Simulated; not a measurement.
## Residual resistivity of an alloy: W(100) with 4 layers of random W-Zn, 2x2

How strongly does chemical disorder scatter in W(100) with 4 layers of random W-Zn, 2x2?

Main program and level: unnamed code; plane-wave DFT, PBE, PAW files; ballistic transport by layer matching (Landauer), zero bias; PAW set soft_1.

This is a report of a sequence of runs, with most program output left out.

## 1. Starting point

The cell holds 56 atoms: 52 W and 4 Zn. Its edges and angles: a = 6.330 Å, b = 6.330 Å, c = 22.154 Å, α = 90.0°, β = 90.0°, γ = 90.0°. It derives from W. Regions: lead, 40 atoms (40 W); scattering region, 16 atoms (4 Zn and 12 W). The structure is stacked along c, and the current runs across the ab planes.

## 2. With 4 alloy layers

In 4 layers a share of 0.25 of the sites is given to Zn at random. The layers about the cell's end stay perfect and serve as the lead. Disorder leaves little or no symmetry, which makes such runs dear. Energies from -0.05 to 0.05 eV in steps of 0.05 eV are too few for the program's thermal sum, so it prints no conductance; for a metal the transmission near the Fermi level serves, at a fraction of the cost.

input.yaml

```yaml
crystal:
  lattice:
    - [6.3296, 0.0, 0.0]
    - [0.0, 6.3296, 0.0]
    - [0.0, 0.0, 22.1536]
  atoms:
    - { symbol: W, position: [0.0, 0.0, 0.0357142857] }
    - { symbol: W, position: [0.0, 0.5, 0.0357142857] }
    - { symbol: W, position: [0.5, 0.0, 0.0357142857] }
    - { symbol: W, position: [0.5, 0.5, 0.0357142857] }
    - { symbol: W, position: [0.25, 0.25, 0.1071428571] }
    - { symbol: W, position: [0.25, 0.75, 0.1071428571] }
    - { symbol: W, position: [0.75, 0.25, 0.1071428571] }
    - { symbol: W, position: [0.75, 0.75, 0.1071428571] }
[... 44 atom lines left out ...]
    - { symbol: W, position: [0.25, 0.25, 0.9642857143] }
    - { symbol: W, position: [0.25, 0.75, 0.9642857143] }
    - { symbol: W, position: [0.75, 0.25, 0.9642857143] }
    - { symbol: W, position: [0.75, 0.75, 0.9642857143] }
kpoints:
  mp_grid: { grid: [4, 4, 1] }
hamiltonian:
  xc: pbe
  pseudopotentials: { kind: paw, paw: { folder: soft_1 } }
scf:
  occupations: { method: fermi_dirac, width: 0.1 }
output:
  transmission: { leads: [[0, 4]], kmesh: [8, 8], e_range: [-0.05, 0.05], de: 0.05 }
  write_potential: true
  write_density: true
  volumetric_format: npy
```

Started as:

```console
$ dft run input.yaml --threads 4 --pin off --max-ram 15360MiB --backend cpu --events-out ev --progress --plain --runs-dir out
```

It took 13 min on 4 threads of Arm Neoverse V1, shared host; peak memory 7.5 GiB.

This step gave:

```
free energy                                    : -553339.0382 eV
energy at zero smearing                        : -553338.5402 eV
Fermi energy                                   : 21.42 eV
cell area                                      : 40.06 Å²
transmission per spin nearest the Fermi level  : 1.625
open channels per spin nearest the Fermi level : 5.281
step of the lead's potential                   : 41.8 meV
```

Per spin. Transmission, zone mean against energy, zero at the Fermi level:

```
energy (eV)  transmission, zone mean
    -0.0500                     1.58
     0.0000                     1.62
     0.0500                     1.64
```

Per spin. The open channels, zone mean, lead by energy, zero at the Fermi level:

```
energy (eV)  open channels, zone mean, lead
    -0.0500                            4.94
     0.0000                            5.28
     0.0500                            5.78
```

Transmission over k1 and k2. At 0.0000 eV from the Fermi level.

Ten even steps from '_' (0.00) to '@' (6.72):
```
____........____
....__::--::____
....::##@@##::..
__..--@@@@@@--..
....::##@@##::..
..____::--::__..
______........__
____....__....__
```
Columns: k1 (b1) from -0.5 to 0.375; rows upwards: k2 (b2) from -0.5 to 0.375.

Open channels over k1 and k2. At 0.0000 eV from the Fermi level.

Ten even steps from '_' (0.0) to '@' (14.0):
```
..__::::--::::__
..::..++++++..::
::::++@@@@@@++::
::--++@@@@@@++--
::::++@@@@@@++::
..::..++++++..::
..__::::--::::__
__....::::::....
```
Columns: k1 (b1) from -0.5 to 0.375; rows upwards: k2 (b2) from -0.5 to 0.375.

Over the solved energies the transmission per spin lies between 1.58 and 1.64, out of 5.33 channels of the lead on average (up to 5.78). The log calls the step of a lead's potential too much.

## 3. With 8 alloy layers

In 8 layers a share of 0.25 of the sites is given to Zn at random. A fresh draw is used; the growth of the resistance with length is what counts.

System of this step: W(100) with 8 layers of random W-Zn, 2x2. The cell holds 72 atoms: 64 W and 8 Zn. Cell: a = 6.330 Å, b = 6.330 Å, c = 28.483 Å, α = 90.0°, β = 90.0°, γ = 90.0°. It derives from W. Regions: lead, 40 atoms (40 W); scattering region, 32 atoms (24 W and 8 Zn). The structure is stacked along c, and the current runs across the ab planes.

input.yaml

```yaml
crystal:
  lattice:
    - [6.3296, 0.0, 0.0]
    - [0.0, 6.3296, 0.0]
    - [0.0, 0.0, 28.4832]
  atoms:
    - { symbol: W, position: [0.0, 0.0, 0.0277777778] }
    - { symbol: W, position: [0.0, 0.5, 0.0277777778] }
    - { symbol: W, position: [0.5, 0.0, 0.0277777778] }
    - { symbol: W, position: [0.5, 0.5, 0.0277777778] }
    - { symbol: W, position: [0.25, 0.25, 0.0833333333] }
    - { symbol: W, position: [0.25, 0.75, 0.0833333333] }
    - { symbol: W, position: [0.75, 0.25, 0.0833333333] }
    - { symbol: W, position: [0.75, 0.75, 0.0833333333] }
[... 60 atom lines left out ...]
    - { symbol: W, position: [0.25, 0.25, 0.9722222222] }
    - { symbol: W, position: [0.25, 0.75, 0.9722222222] }
    - { symbol: W, position: [0.75, 0.25, 0.9722222222] }
    - { symbol: W, position: [0.75, 0.75, 0.9722222222] }
kpoints:
  mp_grid: { grid: [4, 4, 1] }
hamiltonian:
  xc: pbe
  pseudopotentials: { kind: paw, paw: { folder: soft_1 } }
scf:
  occupations: { method: fermi_dirac, width: 0.1 }
output:
  transmission: { leads: [[0, 4]], kmesh: [8, 8], e_range: [-0.05, 0.05], de: 0.05 }
  write_potential: true
  write_density: true
  volumetric_format: npy
```

The job ended after 30 min (4 threads; peak memory 8.2 GiB).

Numbers from this step:

```yaml
free_energy: -691243.3789 eV
energy_at_zero_smearing: -691242.7422 eV
fermi_energy: 20.95 eV
transmission_per_spin_nearest_the_fermi_level: 1.255
step_of_the_lead_s_potential: 14.3 meV
```

Per spin. Transmission, zone mean against energy, zero at the Fermi level:

```
energy (eV)  transmission, zone mean
    -0.0500                     1.20
     0.0000                     1.25
     0.0500                     1.25
```

Over the solved energies the transmission per spin lies between 1.20 and 1.25, out of 5.20 channels of the lead on average (up to 5.66).

## 4. With 12 alloy layers

In 12 layers a share of 0.25 of the sites is given to Zn at random. A fresh draw is used; the growth of the resistance with length is what counts.

System of this step: W(100) with 12 layers of random W-Zn, 2x2. The cell holds 88 atoms: 76 W and 12 Zn. Its edges and angles: a = 6.330 Å, b = 6.330 Å, c = 34.813 Å, α = 90.0°, β = 90.0°, γ = 90.0°. It derives from W. Regions: lead, 40 atoms (40 W); scattering region, 48 atoms (36 W and 12 Zn). The structure is stacked along c, and the current runs across the ab planes.

input.yaml

```yaml
crystal:
  lattice:
    - [6.3296, 0.0, 0.0]
    - [0.0, 6.3296, 0.0]
    - [0.0, 0.0, 34.8128]
  atoms:
    - { symbol: W, position: [0.0, 0.0, 0.0227272727] }
    - { symbol: W, position: [0.0, 0.5, 0.0227272727] }
    - { symbol: W, position: [0.5, 0.0, 0.0227272727] }
    - { symbol: W, position: [0.5, 0.5, 0.0227272727] }
    - { symbol: W, position: [0.25, 0.25, 0.0681818182] }
    - { symbol: W, position: [0.25, 0.75, 0.0681818182] }
    - { symbol: W, position: [0.75, 0.25, 0.0681818182] }
    - { symbol: W, position: [0.75, 0.75, 0.0681818182] }
[... 76 atom lines left out ...]
    - { symbol: W, position: [0.25, 0.25, 0.9772727273] }
    - { symbol: W, position: [0.25, 0.75, 0.9772727273] }
    - { symbol: W, position: [0.75, 0.25, 0.9772727273] }
    - { symbol: W, position: [0.75, 0.75, 0.9772727273] }
kpoints:
  mp_grid: { grid: [4, 4, 1] }
hamiltonian:
  xc: pbe
  pseudopotentials: { kind: paw, paw: { folder: soft_1 } }
scf:
  occupations: { method: fermi_dirac, width: 0.1 }
output:
  transmission: { leads: [[0, 4]], kmesh: [8, 8], e_range: [-0.05, 0.05], de: 0.05 }
  write_potential: true
  write_density: true
  volumetric_format: npy
```

The job ended after 38 min (4 threads; peak memory 8.3 GiB; 2.5 h of CPU time).

Numbers from this step:

```yaml
free_energy: -829148.3115 eV
energy_at_zero_smearing: -829147.5879 eV
fermi_energy: 20.64 eV
transmission_per_spin_nearest_the_fermi_level: 1.210
step_of_the_lead_s_potential: 4.6 meV
```

Per spin. The transmission, zone mean by energy, zero at the Fermi level:

```
energy (eV)  transmission, zone mean
    -0.0500                     1.19
     0.0000                     1.21
     0.0500                     1.27
```

Over the solved energies the transmission per spin lies between 1.19 and 1.27, out of 5.36 channels of the lead on average (up to 5.78).

## 5. The fit

This step: plane-wave DFT, PBE, PAW files; ballistic transport by layer matching (Landauer), zero bias; residual resistivity from the slope of the area resistance, atoms on the host's lattice; PAW set soft_1.

Numbers from this step:

* resistivity: 81.93 µΩ cm
* intercept: 1.861 fΩ m²
* scatter about the fit: 0.2137 fΩ m²

Resistance, by row:

```
run  length (Å)      T  channels N  RA (fΩ m²)
 n4        6.33  1.617       5.333       2.229
 n8       12.66  1.232       5.198       3.201
n12       18.99  1.222       5.365       3.266
```

Table of area resistance by length of the alloy:

```
length of the alloy (Å)  area resistance (fΩ m²)
                   6.33                     2.23
                  12.66                     3.20
                  18.99                     3.27
```

The area resistance goes from 2.2 to 3.3 fΩ m² between 6.3 and 19.0 Å, a slope of 82 µΩ cm.

By hand from the end points: (3.266 − 2.229) fΩ m² / (18.99 − 6.33) Å = 82 µΩ cm, since 1 fΩ m² per Å is 1000 µΩ cm.

## 6. What came out

| Item | Value |
| --- | --- |
| resistivity from the slope | 81.9 µΩ cm |
| area resistance over 6.33 Å | 2.23 fΩ m² |
| area resistance over 12.7 Å | 3.20 fΩ m² |
| area resistance over 19.0 Å | 3.27 fΩ m² |

What this shows: The slope gives 82 µΩ cm. The points scatter by 0.21 fΩ m² about the line, with one random draw a length in a 2x2 cell, so the slope is a rough value. The lead's own channel count moves between the runs (5.33, 5.20 and 5.36), which shifts RA and the slope too. Read with a model of isotropic scattering on a spherical Fermi surface and the lead's 1.0×10¹⁵ S/m², this slope means a mean free path near 9.0 Å; over these lengths the model's slope is within 3 % of its bulk resistivity. The atoms sit on the host's lattice, so scattering by size misfit is left out. Spin-orbit coupling is left out, which matters for W. A lead's potential steps by up to 42 meV from period to period, which the log calls too much, so longer leads could move the result.

[Logs are printed without paths, hosts, clocks, repeated set-up lines and the standing remarks that a program may print on its own settings, such as how far it seeks lower states.]

[Hosts, paths, dates, database ids (printed as entryN), source tags and the programs' standing remarks are cut or masked in the printed files.]
